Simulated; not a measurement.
# Lattice dynamics of PtSe2 (model cell, started as fluorite), part 3 of 3

Task: relax PtSe2 (model cell, started as fluorite), then find its harmonic phonons.

DFT PBEsol, scalar-relativistic, plane waves, PAW.

So far. Step 3 (Tight relaxation): The forces vanish by symmetry and the pressure is 0.000 GPa, within the tolerances set. The cell now holds 19.84 Å³/atom. Step 4 (Zone-centre response): Before it was imposed, the acoustic sum rule was missed by 1.4e-4 eV/Å². Small misses are needed for a sound result but don't prove that mesh and cutoff are converged. The lowest optical mode is imaginary, 80.1i cm⁻¹, so the energy falls along it. The relaxed cell has a = 6.198 Å (conventional setting).

The structure was built from a prototype and need not be the compound's stable phase.

## Step 5: Phonons on a q mesh

Stability and thermal properties need the whole zone. Linear response on a 4×4×4 q mesh gives force constants as far as a supercell of that size would.

File input.yaml:

```yaml
crystal:
  lattice:
    - [0.0, 3.0991644051, 3.0991644051]
    - [3.0991644051, 0.0, 3.0991644051]
    - [3.0991644051, 3.0991644051, 0.0]
  atoms:
    - { symbol: Pt, position: [0.0, 0.0, 0.0] }
    - { symbol: Se, position: [0.25, 0.25, 0.25] }
    - { symbol: Se, position: [0.75, 0.75, 0.75] }
kpoints:
  mp_grid: { grid: [12, 12, 12] }
hamiltonian:
  xc: pbesol
scf:
  occupations: { method: methfessel_paxton, width: 0.2 }
output:
  eigenvalues: true
phonons:
  method: dfpt
  qmesh: [4, 4, 4]
  temperatures: { t_max: 1000, t_step: 50 }
  qpath:
    path:
      - [[0.0, 0.0, 0.0], [0.5, 0.0, 0.5], [0.625, 0.25, 0.625]]
      - [[0.375, 0.375, 0.75], [0.0, 0.0, 0.0], [0.5, 0.5, 0.5], [0.5, 0.25, 0.75], [0.5, 0.0, 0.5]]
    npoints: 10
```

Started as:

```
$ dft run input.yaml --threads 4 --pin off --max-ram 7168MiB --backend cpu --events-out ev --progress --plain --runs-dir out
```

Numbers of over 12 decimals in the logs are rounded to 6 here.

The log of the run:

```text
Warning: phonons: the dynamical matrix that this run interpolates holds no multipole term above the dipole-dipole one, and a site of this crystal is no centre of inversion, so its interpolated transverse optical and acoustic branches and sound speeds can stay off near Gamma, and the density of states and the thermodynamics with them. What a run solves at a wave vector of phonons.qpoints, Gamma apart, where the deck admits one, is free of this, and under fd what a larger phonons.supercell samples
[...]
Crystal: 3 atoms, lattice volume = 59.534 Å³
Basis set: ecut = 420 eV, 1211 PW (Γ), exchange–correlation on 60×60×60 points (8 copies of the dense FFT grid, shifted against one another)
Bands: 30, of which v1, the nominal top of the filled ones, is band 25 counted from 1 (24 counted from 0)
Symmetry: 48 space group operations
k-points: 72 of 1728
[...]
SCF iter   1: F=—  HF=-23232.072215 eV  |F-HF|=—  |Δ(HF+E_count)|=         —  Δρ=7.35e-3  dr2=3.04e-2  ethr=1.77e-3  ⟨swp⟩=5.0  Hψ=7949  notcnv=0
[...]
SCF iter   9: F=-23232.064497 eV  HF=-23232.064497 eV  |F-HF|=1.46e-11  |Δ(HF+E_count)|=  1.24e-10  S|Δr|=    0.00e0  Δρ=6.45e-8  dr2=1.06e-12  ethr=1.00e-12  ⟨swp⟩=4.1  Hψ=11246  notcnv=0
SCF 1 converged in 9 iterations: F = -23232.064497 eV  dr2 = 1.06e-12
[...]
SCF iter   4: F=-23232.064497 eV  HF=-23232.064497 eV  |F-HF|=7.28e-12  |Δ(HF+E_count)|=  7.28e-12  S|Δr|=    0.00e0  Δρ=1.08e-7  dr2=9.84e-12  ethr=1.00e-12  ⟨swp⟩=2.7  Hψ=4824  notcnv=0
SCF 2 converged in 4 iterations: F = -23232.064497 eV  dr2 = 9.84e-12
phonons: the bands overlap, so this run is a metal and interpolates without the dipole-dipole term. If the crystal is really an insulator or semiconductor, its LO-TO splitting is missing
NSCF: frozen V_eff on 72 k-points
WARN: eigensolver did not converge (k=29): 1 band(s) unlocked after 20 sweeps at ethr=1.31e-12 eV (storage-precision floor; scheduled 1.00e-12 eV) (lowest unlocked band 29, counted from 0; max residual 2.02e-6 eV among the unlocked bands, 2.02e-6 eV over every band; other slots of this pass that fall short are told together in one closing line; warning suppressed until the next SCF loop or pass starts)
WARN: eigensolver did not converge in 3 slots of this pass, the one above among them; of largest residual over every band (k=36): 1 band(s) unlocked (lowest unlocked band 29, counted from 0; max residual 1.63e-5 eV among the unlocked bands, 1.63e-5 eV over every band); of lowest unlocked band (k=29): band 29
[...]
DFPT response loops at q = (0, 0, 0) (fractional): preconditioner auto → Kerker (q_TF=auto, 2.650 Å⁻¹) (partly filled bands, converged f_vac=0.059); β = 1.00, the filter's whole step (`scf.mixing.beta` (0.50) is not read by the response loops under this deck's `scf.mixing.preconditioner`; to damp them name `kerker` or `kerker_dos`, under which they read `scf.mixing.beta`, and type it under 1.00, their step now; both keys bind the ground state too); Broyden in place of MSR1
[...]
phonons.qmesh, q = [0.0000, 0.2500, -0.5000]: its response loops start from zero, take more passes and end by a threshold: the memory limit or budget leaves too little room for the subspace of the ground state's own states beside the solves, or none could be made (phonons.method)
[...]
SCF converged after 9 iterations
[...]
Free energy (F): -23232.064497 eV
[...]
Internal energy: -23232.063633 eV  (E = F + TS)
E sigma→0 (E₀):  -23232.064281 eV
Entropy (-TS):   -0.000864 eV (-0.288 meV/atom)
Fermi energy:    14.190499 eV
[...]
--- Band table (eV; the first three rows and the last of 72) ---
  k-point 0: bands = [... 21 lower, 12.7761, 12.7761, 12.7761, 14.2499, 14.2499, 14.2499, 15.8637, 17.1904, ... 1 higher]
  k-point 1: bands = [... 21 lower, 12.1689, 12.6738, 12.6738, 14.0485, 14.2093, 14.2093, 16.2172, 17.4229, ... 1 higher]
  k-point 2: bands = [... 21 lower, 11.0403, 12.3445, 12.3445, 13.5245, 14.1812, 14.1812, 16.7210, 18.0306, ... 1 higher]
  k-point 71: bands = [... 21 lower, 10.3243, 11.0172, 12.5744, 12.5744, 14.2687, 16.0032, 16.9062, 18.9598, ... 1 higher]
--- Phonons (Γ-DFPT): 2 representative perturbations + reference (Σ response iterations 6) ---
  ASR residual: 1.391e-4 → 0.000e0 eV/Å²; symmetrization residual: 8.607e-6 eV/Å²
  ASR residual per site (eV/Å²): 1.39e-4 1.31e-5 1.31e-5
  Γ frequencies (cm⁻¹): -80.14 -80.14 -80.14 0.00 0.00 0.00 28.47 28.47 28.47
--- Phonons (arbitrary-q DFPT): 8 irreducible q on the 4×4×4 mesh ---
  q = [0.0000, 0.0000, 0.0000] (star 1, of the zone-centre solve; hermiticity 8.35e-6, symmetrization 9.08e-12): -80.14 -80.14 -80.14 -0.00 -0.00 -0.00 28.47 28.47 28.47
  q = [0.0000, 0.0000, 0.2500] (star 8, 2 solved perturbations on 936 of 1728 k-point pairs; hermiticity 4.68e-6, symmetrization 7.15e-12): -82.52 -82.52 -39.74 -36.58 -36.58 56.03 56.03 86.48 122.00
[...]
q = [0.0000, 0.2500, 0.2500] (star 6, 4 solved perturbations in 1608 linear systems a pass and spin channel, the states on 510 of 1728 k-point pairs; hermiticity 3.96e-6, symmetrization 4.22e-12): -85.58 -85.58 -36.34 -36.34 -24.17 81.66 102.97 102.97 113.05
[...]
sum rule: each row above includes the acoustic sum rule's correction from the zone centre's row sums; it moved no ω² by more than (0.44 cm⁻¹)²
  mesh force constants: q→R imaginary residual 1.69e-17; ASR residual 1.391e-4 → 0.000e0 eV/Å²; symmetrization residual 1.554e-15 eV/Å²
  interpolated dispersion: 62 rows × 9 modes
  density of states and harmonic sums: on the 20×20×20 q-mesh, interpolated from the force constants of a 4×4×4 supercell (no non-analytic term)
  largest difference from the sums on the solved wave vectors: F 5.41e-3 eV, S 1.24e-5 and C_V 4.24e-6 eV/K
  zero-point energy: 0.028493 eV/cell   skipped modes (ω ≤ 0): 910, of them read as no rigid motion or as one in doubt: 907 (3.462e0 modes/cell left out, lowest -90.92 cm⁻¹)   left out of the sums: 3.85e-1 of the cell's modes: C_V's classical limit lies that fraction below 3 k_B per atom; for a crystal, a wire or a layer, F and S can be off by more, and a phonons.interpolated_qmesh denser along its periods is the remedy for the sampling
```

Wall time 26 min (4 threads of Arm Neoverse V1, shared host); peak memory 5 GiB.

This step gave:

```yaml
lowest_frequency_on_the_path: -90.82 cm⁻¹
highest_frequency_on_the_path_or_at_a_solved_wavevector: 171.4 cm⁻¹
lowest_mode_on_the_q_mesh_acoustic_modes_at_gamma_apart: -90.04 cm⁻¹
```

Frequencies (cm⁻¹) solved at each irreducible wavevector; negative means imaginary. Frequencies by wavevector, by row:

```csv
q in reciprocal lattice units,star,mode 1,mode 2,mode 3,mode 4,mode 5,mode 6,mode 7,mode 8,mode 9
0 0 0,1,-80.1,-80.1,-80.1,0,0,0,28.5,28.5,28.5
0 0 0.25,8,-82.5,-82.5,-39.7,-36.6,-36.6,56,56,86.5,122
0 0 -0.5,4,-82.6,-82.6,-3,-3,44.9,62,62,133.3,144
0 0.25 0.25,6,-85.6,-85.6,-36.3,-36.3,-24.2,81.7,103,103,113
0 0.25 -0.5,24,-79.5,-79,-33.2,18.4,52.4,72,102.1,108.8,160.8
0 0.25 -0.25,12,-90,-66.9,-43.9,26.4,42.2,64.8,83.1,108,153.6
0 -0.5 -0.5,3,-81.4,-81.4,17.4,17.4,23.8,84.5,121.6,121.6,171.4
0.25 -0.5 -0.25,6,-86.2,-1.8,-1.8,1.2,59.4,59.9,59.9,114.2,169.7
```

Interpolated from a 4×4×4 q mesh. Phonon branches along the path, in cm⁻¹:

```csv
point,branch 1,branch 2,branch 3,branch 4,branch 5,branch 6,branch 7,branch 8,branch 9
Γ,-80,-80,-80,0,0,0,28,28,28
halfway,-86,-86,-36,-36,-24,82,103,103,113
X,-81,-81,17,17,24,84,122,122,171
halfway,-82,-81,-5,22,42,79,115,118,170
U,-82,-82,-25,34,65,70,101,109,168
jump to K,-82,-82,-25,34,65,70,101,109,168
halfway,-91,-64,-46,-22,8,32,76,114,127
Γ,-80,-80,-80,0,0,0,28,28,28
halfway,-82,-82,-40,-37,-37,56,56,86,122
L,-83,-83,-3,-3,45,62,62,133,144
halfway,-87,-68,8,28,53,53,92,110,161
W,-86,-2,-2,1,59,60,60,114,170
halfway,-85,-72,10,19,48,75,103,119,170
X,-81,-81,17,17,24,84,122,122,171
```

The phonon branches as a text plot (rows in cm⁻¹):

```
    166 |         ***********                         ***********
    155 |        *           **                     **
    144 |                      *               *****
    133 |       *                            *******
    122 |        *******        *           * *     **       ****
    111 |      **      ****    ***         *          ******* *
    100 |      *         ******  *           *
     89 |    **      *     ****   **      * *        ****   **
     79 |   *****   * ***  *   ** ***               *         ***
     68 |   *    ***     **  **  *       * *      **     * ***
     57 |  *     ***    *  *   *  ***      *******************
     46 |  *           *   ****      *  * *     ******        *
     35 | **    *   *    **  ****   *   **     *    **         *
     24 |**          ****           **** *    *    *  ***  ***  *
     13 |           ***        ***   *  *         *   ****   ****
      2 |*                        **  **         *****   ****
     -9 |              *          ****  *       *
    -20 | **   *  **    ***     *   *    *   * *
    -31 |   *** **         **    ***      **  *          * *
    -42 |    ***             ** **          **
    -53 |                      *  **       *            *
    -63 |   *                  **         *           **    **
    -74 | **                ***  *  **  **          **        *
    -85 |********************************************************
         Γ           X  U|K            Γ         L        W     X
```

Tetrahedra on a 20×20×20 mesh, mean over bins of 5 cm-1. Interpolated from a 4×4×4 q mesh. Phonon density of states against wavenumber; read off at these points:

wavenumber (cm⁻¹), phonon density of states (1/cm⁻¹/cell) and a bar:
```
      -92      0.003 
      -82      0.121 ##############################
      -72      0.037 #########
      -68      0.026 ######
      -58      0.012 ##
      -48      0.008 #
      -38      0.050 ############
      -32      0.055 #############
      -28      0.051 ############
      -18      0.032 #######
      -12      0.020 ####
       -2      0.012 ##
        8      0.010 ##
       18      0.018 ####
       28      0.038 #########
       38      0.035 ########
       42      0.039 #########
       52      0.061 ###############
       58      0.068 ################
       62      0.040 #########
       72      0.040 #########
       82      0.026 ######
       92      0.036 ########
       98      0.029 #######
      108      0.056 ##############
      112      0.077 ###################
      118      0.047 ###########
      128      0.014 ###
      138      0.010 ##
      148      0.016 ###
      152      0.018 ####
      162      0.030 #######
      168      0.046 ###########
      172      0.003
```

The partial phonon density of states has structure finer than the step of the table below, so its rows give means over 10 cm⁻¹, whole bins alone (the curve runs from -101 to 186 cm⁻¹). Peaks (cm⁻¹: height): Pt -82.9: 0.0319, -28.7: 0.0418, 32.8: 0.0286, 47.2: 0.0342; Se -84.7: 0.112, -34.1: 0.0220, 56.2: 0.0407, 67.1: 0.0379, 110.4: 0.0719, 166.4: 0.0401.

Phonopy on the run's constants, 15x15x15 mesh, Gaussian sigma 2.1 cm-1. Interpolated from a 4×4×4 q mesh. The partial phonon density of states by wavenumber; means over each step; values in 1/cm⁻¹/cell:

```
wavenumber (cm⁻¹)       Pt       Se
              -90   0.0121   0.0469
              -80   0.0234   0.0671
              -70  0.00929   0.0230
              -60  0.00622   0.0105
              -50  0.00407  0.00338
              -40   0.0192   0.0127
              -30   0.0372   0.0171
              -20   0.0253   0.0117
              -10  0.00939  0.00481
                0  0.00342   9.5e-4
               10  0.00987  0.00516
               20   0.0176  0.00700
               30   0.0256   0.0148
               40   0.0247   0.0129
               50   0.0322   0.0248
               60   0.0208   0.0304
               70   0.0116   0.0326
               80  0.00455   0.0238
               90  0.00122   0.0310
              100   6.8e-4   0.0308
              110   8.2e-4   0.0622
              120   3.2e-4   0.0372
              130   8.4e-5   0.0118
              140   5.8e-5   0.0108
              150   5.1e-5   0.0168
              160   1.5e-4   0.0263
              170   1.4e-4   0.0237
              180   2.5e-7   1.3e-4
```

Symmetry leaves 8 wavevectors to solve. The lowest mode among them, the acoustic zeros apart, lies at q = (0, 0.25, -0.25) and is imaginary, 90.0i cm⁻¹, so the energy falls along it.

## Step 6: Isotope substitution

An isotope changes the mass and not the force constants, so no new electronic calculation is needed; the shifts show which modes move this element.

The same force constants with the mass of Se changed from 78.971 to 81.917 u (phonopy, no LO-TO term). Both lists are sorted by frequency; levels can cross, so a row need not hold one and the same mode. Modes under 3 cm⁻¹ are left out. Isotope shifts, by row:

| q | rank | natural mass (cm⁻¹) | changed mass (cm⁻¹) |
| --- | --- | --- | --- |
| 0 0 0 | 1 | -80.14 | -79.34 |
| 0 0 0 | 2 | -80.14 | -79.34 |
| 0 0 0 | 3 | -80.14 | -79.34 |
| 0 0 0 | 7 | 28.47 | 27.95 |
| 0 0 0 | 8 | 28.47 | 27.95 |
| 0 0 0 | 9 | 28.47 | 27.95 |
| 0 0 0.25 | 1 | -82.52 | -81.78 |
| 0 0 0.25 | 2 | -82.52 | -81.78 |
| 0 0 0.25 | 3 | -39.74 | -39.67 |
| 0 0 0.25 | 4 | -36.58 | -36.07 |
| 0 0 0.25 | 5 | -36.58 | -36.07 |
| 0 0 0.25 | 6 | 56.03 | 55.28 |
| 0 0 0.25 | 7 | 56.03 | 55.28 |
| 0 0 0.25 | 8 | 86.48 | 85.02 |
| 0 0 0.25 | 9 | 122 | 119.8 |
| 0 0 -0.5 | 1 | -82.63 | -82.03 |
| 0 0 -0.5 | 2 | -82.63 | -82.03 |
| 0 0 -0.5 | 3 | -3.04 | -2.99 |
| 0 0 -0.5 | 4 | -3.04 | -2.99 |
| 0 0 -0.5 | 5 | 44.93 | 44.93 |
| 0 0 -0.5 | 6 | 61.97 | 61.29 |
| 0 0 -0.5 | 7 | 61.97 | 61.29 |
| 0 0 -0.5 | 8 | 133.3 | 130.9 |
| 0 0 -0.5 | 9 | 144 | 141.4 |
| 0 0.25 0.25 | 1 | -85.58 | -84.4 |
| 0 0.25 0.25 | 2 | -85.58 | -84.4 |
| 0 0.25 0.25 | 3 | -36.34 | -36.16 |
| 0 0.25 0.25 | 4 | -36.34 | -36.16 |
| 0 0.25 0.25 | 5 | -24.17 | -24.16 |
| 0 0.25 0.25 | 6 | 81.66 | 80.18 |
| 0 0.25 0.25 | 7 | 103 | 101.1 |
| 0 0.25 0.25 | 8 | 103 | 101.1 |
| 0 0.25 0.25 | 9 | 113 | 111 |

A mode of this element alone would shift by -1.81 %. The highest zone-centre frequency without the field goes from 28.5 to 27.9 cm⁻¹ (-1.8 %).

## Step 7: Results

| Property | Result |
| --- | --- |
| space group after relaxation (within 0.01 Å) | Fm-3m |
| volume per atom | 19.8 Å³ |
| electronic character | no gap on this mesh |
| highest optical mode at the zone centre (no LO-TO term) | 28.5 cm⁻¹ |
| lowest optical zone-centre mode | -80.1 cm⁻¹ |
| lowest mode on the q mesh (acoustic modes at Γ apart) | -90.0 cm⁻¹ |
| highest frequency on the path or at a solved wavevector | 171 cm⁻¹ |
| imaginary modes on the 4×4×4 q mesh | yes |

What this shows: Modes are clearly imaginary (beyond 10i cm⁻¹) at 8 of the 8 irreducible wavevectors, most at q = (0, 0.25, -0.25) (90.0i cm⁻¹), so this structure is not a minimum of the energy. The optical modes at Γ span -80 to 28 cm⁻¹ (negative means imaginary). The highest mode in this list at Γ, 28.5 cm⁻¹, is mostly motion of Se (100 % of the kinetic energy). With no gap, or one that is small against the smearing, the frequencies hang on the k mesh and the smearing, most of all near Kohn anomalies. A semilocal functional can close a gap that the real compound would have, so the metallic treatment may be an artefact of the level. Spin-orbit coupling is left out, which can matter for the heavy elements here. A phonon run warned that its eigensolver left some bands unconverged in a pass. The starting cell was built on a prototype and not taken from a measurement, so the phase need not exist. These are harmonic frequencies at zero temperature: anharmonic shifts, linewidths and thermal expansion are left out.

[Logs are printed without paths, hosts, clocks, repeated set-up lines and the standing remarks that a program may print on its own settings, such as how far it seeks lower states.]

[Hosts, paths, dates, database ids (printed as entryN), source tags and the programs' standing remarks are cut or masked in the printed files.]
